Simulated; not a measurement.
Computed results, one entry a study.

**A ladder of settings on random zinc-blende (Al, Ga, In)P solid solution (64 atoms)**

The cell holds 64 atoms: 11 Ga, 32 P, 10 Al and 11 In. Cell: a = 11.188 Å, b = 11.188 Å, c = 11.188 Å, α = 90.0°, β = 90.0°, γ = 90.0°. It derives from AlP and InP and GaP. zinc-blende lattice (a = 5.594 A, the mean of the end members), 2 x 2 x 2 cells, metal sites filled at random with 10 Al, 11 Ga, 11 In; not relaxed, displaced by a Gaussian of 0.02 A.

| Quantity | Value |
| --- | --- |
| method | Kohn-Sham DFT, PBE, PAW (set soft_2), plane waves (and 3 further levels or steps) |
| program | unnamed code |
| settings of one run | cutoff 420 eV, 1×1×1 k-mesh, Gaussian occupations, smearing width 0.05 eV, threads 8, repeats 1×1×1 |
| cost | 8 runs, 3.1 min in all on 8 threads of Intel Xeon Platinum 8488C (Sapphire Rapids), shared host (the runs of this entry) |
| notes | One k-point samples the zone, so gaps and level spacings can miss the band edges. At 64 atoms the run with support functions low takes roughly 7.2 times the time of plane waves (whose run also made extra analyses, so the like-for-like ratio is larger), in 14 SCF cycles against 8. The geometry was built by rule, was displaced at random and isn’t relaxed at this level: its force components are 0.65 eV/Å r.m.s. The host structure and its lattice constant were typed by rule, without a check against the phase diagram. Only the Γ point is sampled, in a cell whose shortest periodic width is 11 Å. |
| free energy per atom | -2074.4484 eV/atom |
| density | 3.902 g/cm³ |
| pressure | 4.036 GPa |
| r.m.s. force component | 0.6514 eV/Å |
| spacing of highest filled and lowest empty level | 1.542 eV |
| wall time of the 8 DFT runs | 3.1 min |

Tightening the reference moves its forces by 0.026 % with a cutoff of 500 eV, within the tolerance. No finished run tests a denser k-mesh on its own, so convergence there is open. Of the other numerical variants, support functions low (0.047 %) stays within 1 % of the reference; cutoff 200 eV (5.1 %) lies over 1 %. Among the changes of functional, dispersion, potentials or spin set against this reference that can be judged, functional r2SCAN (500 eV) moves the forces most, by 28 meV/Å r.m.s. (4.3 %). Left aside here: spin polarised (0.016 meV/Å).

[Hosts, paths, dates, database ids (printed as entryN), source tags and the programs' standing remarks are cut or masked in the printed files.]
